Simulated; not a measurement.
# What MgBiS3 (built on the sites of a database entry of BaBiO3) distorts into, part 2 of 3

Aim: this structure of MgBiS3 (built on the sites of a database entry of BaBiO3) is to be tested for unstable modes, and one is followed downhill.

DFT RPBE, scalar-relativistic, plane waves, PAW.

So far, highest frequency on the path or at a solved wavevector (cm⁻¹): step 2 (response at finite wavevector) 341. Also lowest frequency on the path (cm⁻¹): step 2 -193.

The structure was built from a prototype and need not be the compound's stable phase.

## Step 6: Relaxing from the distorted cell

Starting from the lowest point found, all atoms and the cell are let go, so that strain and other modes of the same symmetry can join in.

input.yaml

```yaml
crystal:
  lattice:
    - [5.2242540258, 0.0, 0.0]
    - [0.0, 5.2242540258, 0.0]
    - [0.0, 0.0, 5.2242540258]
  atoms:
    - { symbol: Mg, position: [0.5, 0.3851510671, 0.5] }
    - { symbol: Bi, position: [0.0, -0.0017873814, 0.0] }
    - { symbol: S, position: [0.0, 0.5063998482, 0.0] }
    - { symbol: S, position: [0.5, 0.0461595736, 0.0] }
    - { symbol: S, position: [0.0, 0.0461595736, 0.5] }
kpoints:
  mp_grid: { grid: [8, 8, 8] }
hamiltonian:
  xc: rpbe
scf:
  occupations: { method: methfessel_paxton, width: 0.2 }
output:
  forces: true
  stress: true
  eigenvalues: true
relax:
  adjacent_minimum: "off"
  f_tol: 0.002
  max_steps: 120
  cell: { stress_tol: 0.03 }
```

Run with:

```
$ dft run input.yaml --threads 8 --pin off --max-ram 14336MiB --backend cpu --events-out ev --progress --plain --runs-dir out
```

Numbers of over 12 decimals in the logs are rounded to 6 here.

Output:

```text
[...]
Crystal: 5 atoms, lattice volume = 142.585 Å³
Basis set: ecut = 420 eV, 2801 PW (Γ), exchange–correlation on 72×72×72 points (8 copies of the dense FFT grid, shifted against one another)
Bands: 27, of which v1, the nominal top of the filled ones, is band 22 counted from 1 (21 counted from 0)
Symmetry: 8 space group operations
[...]
k-points: 75 of 512 (time reversal used)
[...]
SCF iter   1: F=—  HF=-17055.023143 eV  |F-HF|=—  |Δ(HF+E_count)|=         —  Δρ=2.80e-3  dr2=2.42e-2  ethr=1.77e-3  ⟨swp⟩=6.2  Hψ=9337  notcnv=0
[...]
SCF iter   7: F=-17055.018730 eV  HF=-17055.018730 eV  |F-HF|=5.35e-8  |Δ(HF+E_count)|=   2.70e-7  S|Δr|=    0.00e0  Δρ=5.79e-6  dr2=8.78e-8  ethr=2.33e-10  ⟨swp⟩=8.9  Hψ=10565  notcnv=0
SCF 1 converged in 7 iterations: F = -17055.018730 eV  dr2 = 8.78e-8
[...]
relax step   1: F+E_penalty+E_count = -17055.01872991 eV  Δ(F+E_penalty+E_count) = +0.000e0 eV  max|allowed force component| = 1.537e0 eV/Å  Δτ_max = 0.0000 Å  P = +0.331 GPa  Ω = 142.585 Å³  (7 SCF iters, dr2 threshold 1.00e-7 eV, accepted)
Crystal: 5 atoms, lattice volume = 144.640 Å³
Basis set: ecut = 420 eV, 2833 PW (Γ), exchange–correlation on 72×72×72 points (8 copies of the dense FFT grid, shifted against one another)
[...]
iter 1 solved again at ethr=1.93e-4 eV; its pass at ethr=3.10e-3 eV (dr2=8.29e-2 eV) is discarded
[...]
SCF iter   7: F=-17055.521173 eV  HF=-17055.521173 eV  |F-HF|=4.35e-8  |Δ(HF+E_count)|=   7.01e-7  S|Δr|=    0.00e0  Δρ=5.14e-6  dr2=6.52e-8  ethr=1.16e-9  ⟨swp⟩=7.6  Hψ=10297  notcnv=0
SCF 2 converged in 7 iterations: F = -17055.521173 eV  dr2 = 6.52e-8
relax step   2: F+E_penalty+E_count = -17055.52117295 eV  Δ(F+E_penalty+E_count) = -5.024e-1 eV  max|allowed force component| = 1.565e0 eV/Å  Δτ_max = 0.1949 Å  P = +0.103 GPa  Ω = 144.640 Å³  energy of the carried Pulay correction = -1.986e-4 eV  (7 SCF iters, dr2 threshold 5.00e-7 eV, accepted)
Crystal: 5 atoms, lattice volume = 146.353 Å³
Basis set: ecut = 420 eV, 2897 PW (Γ), exchange–correlation on 72×72×72 points (8 copies of the dense FFT grid, shifted against one another)
[...]
SCF iter   7: F=-17056.004286 eV  HF=-17056.004286 eV  |F-HF|=1.23e-8  |Δ(HF+E_count)|=   1.39e-6  S|Δr|=    0.00e0  Δρ=5.09e-6  dr2=5.78e-8  ethr=1.16e-9  ⟨swp⟩=7.7  Hψ=9658  notcnv=0
SCF 3 converged in 7 iterations: F = -17056.004286 eV  dr2 = 5.78e-8
relax step   3: F+E_penalty+E_count = -17056.00428597 eV  Δ(F+E_penalty+E_count) = -4.831e-1 eV  max|allowed force component| = 1.298e0 eV/Å  Δτ_max = 0.1949 Å  P = +0.087 GPa  Ω = 146.353 Å³  energy of the carried Pulay correction = -3.618e-4 eV  (7 SCF iters, dr2 threshold 5.00e-7 eV, accepted)
[... from here on, the SCF cycles and remarks between the steps are left out ...]
relax step   4: F+E_penalty+E_count = -17056.44910906 eV  Δ(F+E_penalty+E_count) = -4.448e-1 eV  max|allowed force component| = 7.994e-1 eV/Å  Δτ_max = 0.1950 Å  P = +0.389 GPa  Ω = 146.968 Å³  energy of the carried Pulay correction = -4.200e-4 eV  (7 SCF iters, dr2 threshold 5.00e-7 eV, accepted)
relax step   5: F+E_penalty+E_count = -17056.78334494 eV  Δ(F+E_penalty+E_count) = -3.342e-1 eV  max|allowed force component| = 2.418e-1 eV/Å  Δτ_max = 0.1948 Å  P = +0.405 GPa  Ω = 149.469 Å³  energy of the carried Pulay correction = -6.540e-4 eV  (7 SCF iters, dr2 threshold 5.00e-7 eV, accepted)
relax step   6: F+E_penalty+E_count = -17056.91585121 eV  Δ(F+E_penalty+E_count) = -1.325e-1 eV  max|allowed force component| = 2.992e-1 eV/Å  Δτ_max = 0.1489 Å  P = +1.182 GPa  Ω = 152.016 Å³  energy of the carried Pulay correction = -8.882e-4 eV  (7 SCF iters, dr2 threshold 5.00e-7 eV, accepted)
relax step   7: F+E_penalty+E_count = -17056.98224030 eV  Δ(F+E_penalty+E_count) = -6.639e-2 eV  max|allowed force component| = 6.034e-1 eV/Å  Δτ_max = 0.0443 Å  P = +0.190 GPa  Ω = 156.396 Å³  energy of the carried Pulay correction = -1.282e-3 eV  (7 SCF iters, dr2 threshold 5.00e-7 eV, accepted)
relax step   8: F+E_penalty+E_count = -17056.95334800 eV  Δ(F+E_penalty+E_count) = +2.889e-2 eV  max|allowed force component| = 1.479e0 eV/Å  Δτ_max = 0.1075 Å  P = +0.546 GPa  Ω = 160.978 Å³  energy of the carried Pulay correction = -1.681e-3 eV  (7 SCF iters, dr2 threshold 5.00e-7 eV, rejected (line search))
relax step   9: F+E_penalty+E_count = -17057.01275521 eV  Δ(F+E_penalty+E_count) = -3.051e-2 eV  max|allowed force component| = 3.756e-1 eV/Å  Δτ_max = 0.0542 Å  P = +0.101 GPa  Ω = 158.937 Å³  energy of the carried Pulay correction = -1.505e-3 eV  (11 SCF iters, accepted)
relax step  10: F+E_penalty+E_count = -17057.02174415 eV  Δ(F+E_penalty+E_count) = -8.989e-3 eV  max|allowed force component| = 2.245e-2 eV/Å  Δτ_max = 0.0331 Å  P = +0.059 GPa  Ω = 160.980 Å³  energy of the carried Pulay correction = -1.681e-3 eV  (6 SCF iters, dr2 threshold 5.00e-7 eV, accepted)
relax step  11: F+E_penalty+E_count = -17057.02174227 eV  Δ(F+E_penalty+E_count) = +1.876e-6 eV  max|allowed force component| = 9.201e-3 eV/Å  Δτ_max = 0.0055 Å  P = -0.010 GPa  Ω = 161.232 Å³  energy of the carried Pulay correction = -1.703e-3 eV  (6 SCF iters, dr2 threshold 3.15e-8 eV, accepted)
relax step  12: F+E_penalty+E_count = -17057.02178905 eV  Δ(F+E_penalty+E_count) = -4.677e-5 eV  max|allowed force component| = 2.739e-3 eV/Å  Δτ_max = 0.0053 Å  P = -0.013 GPa  Ω = 161.137 Å³  energy of the carried Pulay correction = -1.695e-3 eV  (7 SCF iters, dr2 threshold 5.29e-9 eV, accepted)
relax step  13: F+E_penalty+E_count = -17057.02179449 eV  Δ(F+E_penalty+E_count) = -5.446e-6 eV  max|allowed force component| = 9.002e-4 eV/Å  Δτ_max = 0.0010 Å  P = -0.000 GPa  Ω = 161.127 Å³  energy of the carried Pulay correction = -1.694e-3 eV  (7 SCF iters, dr2 threshold 4.69e-10 eV, accepted)
relax step  14: F+E_penalty+E_count = -17057.04756555 eV  Δ(F+E_penalty+E_count) = -2.577e-2 eV  max|allowed force component| = 1.496e-2 eV/Å  Δτ_max = 0.0000 Å  P = +0.252 GPa  Ω = 161.127 Å³  stress off target by 6.76e-1 GPa  SCF on the basis re-selected at this cell (its energy is not comparable with the rows above)  (9 SCF iters)
relax step  15: F+E_penalty+E_count = -17057.05921962 eV  Δ(F+E_penalty+E_count) = -1.165e-2 eV  max|allowed force component| = 2.531e-2 eV/Å  Δτ_max = 0.0454 Å  P = +0.130 GPa  Ω = 164.457 Å³  energy of the carried Pulay correction = -2.840e-4 eV  (7 SCF iters, dr2 threshold 5.00e-7 eV, accepted)
relax step  16: F+E_penalty+E_count = -17057.06213872 eV  Δ(F+E_penalty+E_count) = -2.919e-3 eV  max|allowed force component| = 4.172e-1 eV/Å  Δτ_max = 0.0962 Å  P = +0.284 GPa  Ω = 171.071 Å³  energy of the carried Pulay correction = -9.176e-4 eV  (8 SCF iters, dr2 threshold 2.78e-7 eV, accepted)
relax step  17: F+E_penalty+E_count = -17057.06509094 eV  Δ(F+E_penalty+E_count) = -2.952e-3 eV  max|allowed force component| = 1.904e-1 eV/Å  Δτ_max = 0.0174 Å  P = -0.110 GPa  Ω = 172.115 Å³  energy of the carried Pulay correction = -1.025e-3 eV  (7 SCF iters, dr2 threshold 5.00e-7 eV, accepted)
relax step  18: F+E_penalty+E_count = -17057.06625695 eV  Δ(F+E_penalty+E_count) = -1.166e-3 eV  max|allowed force component| = 5.224e-3 eV/Å  Δτ_max = 0.0058 Å  P = +0.002 GPa  Ω = 172.024 Å³  energy of the carried Pulay correction = -1.015e-3 eV  (5 SCF iters, dr2 threshold 5.00e-7 eV, accepted)
relax step  19: F+E_penalty+E_count = -17057.06625545 eV  Δ(F+E_penalty+E_count) = +1.505e-6 eV  max|allowed force component| = 4.188e-4 eV/Å  Δτ_max = 0.0008 Å  P = +0.009 GPa  Ω = 172.053 Å³  energy of the carried Pulay correction = -1.018e-3 eV  (6 SCF iters, dr2 threshold 1.71e-9 eV, accepted)
Basis set: ecut = 420 eV, 3371 PW (Γ), exchange–correlation on 72×96×72 points (8 copies of the dense FFT grid, shifted against one another)
[...]
SCF iter  10: F=-17057.067103 eV  HF=-17057.067103 eV  |F-HF|=1.82e-11  |Δ(HF+E_count)|=  2.58e-10  S|Δr|=    0.00e0  Δρ=4.57e-8  dr2=3.79e-12  ethr=1.00e-12  ⟨swp⟩=6.1  Hψ=9716  notcnv=0
SCF 20 converged in 10 iterations: F = -17057.067103 eV  dr2 = 3.79e-12
relax step  20: F+E_penalty+E_count = -17057.06710338 eV  Δ(F+E_penalty+E_count) = -8.479e-4 eV  max|allowed force component| = 4.596e-4 eV/Å  Δτ_max = 0.0000 Å  P = +0.004 GPa  Ω = 172.053 Å³  stress off target by 6.81e-3 GPa  SCF on the basis re-selected at this cell (its energy is not comparable with the rows above)  (10 SCF iters)
[...]
SCF converged after 10 iterations
[...]
Free energy (F): -17057.067103 eV
[...]
Internal energy: -17057.082464 eV  (E = F + TS)
E sigma→0 (E₀):  -17057.070944 eV
Entropy (-TS):   0.015361 eV (3.072 meV/atom)
Fermi energy:    2.725637 eV
[...]
--- Forces (eV/Å), atoms counted from 1 ---
  atom   1  Mg     0.00000000    -0.00005329     0.00000000
  atom   2  Bi    -0.00000000    -0.00045930    -0.00000000
  atom   3  S      0.00000000    -0.00009480     0.00000000
  atom   4  S     -0.00000000     0.00030432     0.00000000
  atom   5  S      0.00000000     0.00030432    -0.00000000
  max |Σ_I F_I| component: 1.24e-6 eV/Å
--- Stress (GPa, compression-positive) ---
        0.006810       0.000000       0.000000
        0.000000      -0.002180      -0.000000
        0.000000      -0.000000       0.006810
  P = ⅓ Tr σ = 0.0038 GPa (0.038 kbar)
--- Band table (eV; the first three rows and the last of 75) ---
  k-point 0: bands = [... 18 lower, 0.9780, 1.4687, 2.4981, 2.4981, 4.5618, 5.9191, 5.9191, 6.9307, ... 1 higher]
  k-point 1: bands = [... 18 lower, 1.1894, 1.4457, 2.4416, 2.5006, 4.8306, 5.9380, 5.9561, 7.1214, ... 1 higher]
  k-point 2: bands = [... 18 lower, 1.2699, 1.7710, 2.4002, 2.5085, 5.4422, 6.0512, 6.0521, 7.5477, ... 1 higher]
  k-point 74: bands = [... 18 lower, 1.8558, 2.4452, 2.4452, 2.6972, 5.3169, 5.3169, 5.7279, 7.8569, ... 1 higher]
--- Relaxed structure (18 steps of the walk, 17 accepted, 2 SCFs on fresh bases) ---
  F+E_penalty+E_count = -17057.06710338 eV   max|allowed force component| = 4.596e-4 eV/Å   (the final SCF, on the basis selected at the relaxed cell)
  cell:  # Å, volume = 172.0534 Å³
    - [5.039964, 0, 0]
    - [0, 6.773428, 0.0]
    - [0, 0.0, 5.039964]
  atoms:
    - { symbol: Mg, position: [0.5, 0.196523, 0.5] }
    - { symbol: Bi, position: [0, -0.052438, 0.0] }
    - { symbol: S, position: [0, 0.596185, 0] }
    - { symbol: S, position: [0.5, 0.120907, 0] }
    - { symbol: S, position: [0, 0.120907, 0.5] }
```

Elapsed: 58 s, on 8 threads of Intel Xeon Platinum 8488C (Sapphire Rapids), shared host; peak memory 0.85 GiB.

Step by step:

```
step  energy less that of the first step (eV)  largest force component (eV/Å)  pressure (GPa)  volume (Å³)
   1                                   0.0000                          1.5369            0.33       142.58
   2                                  -0.5024                          1.5654            0.10       144.64
   3                                  -0.9856                          1.2979            0.09       146.35
   4                                  -1.4304                          0.7994            0.39       146.97
   5                                  -1.7646                          0.2418            0.41       149.47
   6                                  -1.8971                          0.2992            1.18       152.02
   7                                  -1.9635                          0.6034            0.19       156.40
   8                                  -1.9346                          1.4794            0.55       160.98
   9                                  -1.9940                          0.3756            0.10       158.94
  10                                  -2.0030                          0.0224            0.06       160.98
  11                                  -2.0030                          0.0092           -0.01       161.23
  12                                  -2.0031                          0.0027           -0.01       161.14
  13                                  -2.0031                          0.0009            0.00       161.13
 14*                                  -2.0288                          0.0150            0.25       161.13
  15                                  -2.0405                          0.0253            0.13       164.46
  16                                  -2.0434                          0.4172            0.28       171.07
  17                                  -2.0464                          0.1904           -0.11       172.12
  18                                  -2.0475                          0.0052            0.00       172.02
  19                                  -2.0475                          0.0004            0.01       172.05
 20*                                  -2.0484                          0.0005            0.00       172.05
```

Relaxation steps marked * repeat the geometry before them on a plane-wave basis chosen anew for their cell, so energy and pressure can jump there. Relaxation step 8 was tried and not accepted.

Forces are held to the 8 operations that the run works with; a distortion that breaks them can't arise in this run.

```
     cell as run  before  after   change
           a (Å)   5.224  5.040   -3.5 %
           b (Å)   5.224  6.773  +29.7 %
           c (Å)   5.224  5.040   -3.5 %
volume (Å³/atom)   28.52  34.41  +20.7 %
```

The atoms that moved most (Å, as changes of fractional coordinates times the final cell):

```
atom     dx      dy     dz  length
 Mg1  0.000  -1.278  0.000   1.278
  S3  0.000   0.608  0.000   0.608
  S5  0.000   0.506  0.000   0.506
  S4  0.000   0.506  0.000   0.506
 Bi2  0.000  -0.343  0.000   0.343
```

This step gave:

| Item | Value |
| --- | --- |
| pressure | 0.003813 GPa |
| volume per atom | 34.41 Å³ |

The distorted start has space group P4mm; the relaxation ends in P4mm.

## Step 7: The new phase in its own primitive cell

The relaxed structure is symmetrised, reduced to its primitive cell and relaxed tightly, as its phonons need.

input.yaml, the sections that differ from step 6:

```yaml
crystal:
  lattice:
    - [5.039963754, 0.0, 0.0]
    - [0.0, 5.039963754, 0.0]
    - [0.0, 0.0, 6.7734277384]
  atoms:
    - { symbol: Mg, position: [0.5, 0.5, 0.8034769804] }
    - { symbol: Bi, position: [0.0, 0.0, 0.0524384154] }
    - { symbol: S, position: [0.0, 0.0, 0.4038151474] }
    - { symbol: S, position: [0.5, 0.0, 0.8790933879] }
    - { symbol: S, position: [0.0, 0.5, 0.8790933879] }
kpoints:
  mp_grid: { grid: [8, 8, 6] }
relax:
  adjacent_minimum: "off"
  f_tol: 0.001
  max_steps: 60
  cell: { stress_tol: 0.01 }
# hamiltonian, scf, output: as in step 6
```

Output:

```text
[...]
Crystal: 5 atoms, lattice volume = 172.053 Å³
Basis set: ecut = 420 eV, 3371 PW (Γ), exchange–correlation on 72×72×96 points (8 copies of the dense FFT grid, shifted against one another)
Bands: 27, of which v1, the nominal top of the filled ones, is band 22 counted from 1 (21 counted from 0)
Symmetry: 8 space group operations
[...]
k-points: 60 of 384 (time reversal used)
[...]
--- Relaxed structure (4 steps of the walk, 4 accepted, 1 SCFs on fresh bases) ---
[...]
cell:  # Å, volume = 172.0750 Å³
    - [5.040678, 0, 0]
    - [0, 5.040678, 0]
    - [-1.2777042037679315e-19, 0, 6.772359]
  atoms:
    - { symbol: Mg, position: [0.5, 0.5, 0.803564] }
    - { symbol: Bi, position: [0, 0, 0.052361] }
    - { symbol: S, position: [0, 0, 0.403786] }
    - { symbol: S, position: [0.5, 0, 0.879104] }
    - { symbol: S, position: [0, 0.5, 0.879104] }
[key lines of the parts left out:]
SCF converged after 10 iterations
Free energy (F): -17057.067089 eV
Fermi energy:    2.724560 eV
P = ⅓ Tr σ = -0.0005 GPa (-0.005 kbar)
```

The job ended after 13 s (8 threads; peak memory 0.79 GiB; 94 s of CPU time).

Little changed from the start: no atom moved by 0.005 Å and no cell edge by 0.1 %.

This step gave:

| Item | Value |
| --- | --- |
| pressure | -5.04e-4 GPa |
| volume per atom | 34.42 Å³ |

The largest force component left is 0.83 meV/Å and the pressure is -0.001 GPa, within the tolerances set. The cell now holds 34.42 Å³/atom.

[end of part 2 of 3]

[Logs are printed without paths, hosts, clocks, repeated set-up lines and the standing remarks that a program may print on its own settings, such as how far it seeks lower states.]

[Hosts, paths, dates, database ids (printed as entryN), source tags and the programs' standing remarks are cut or masked in the printed files.]
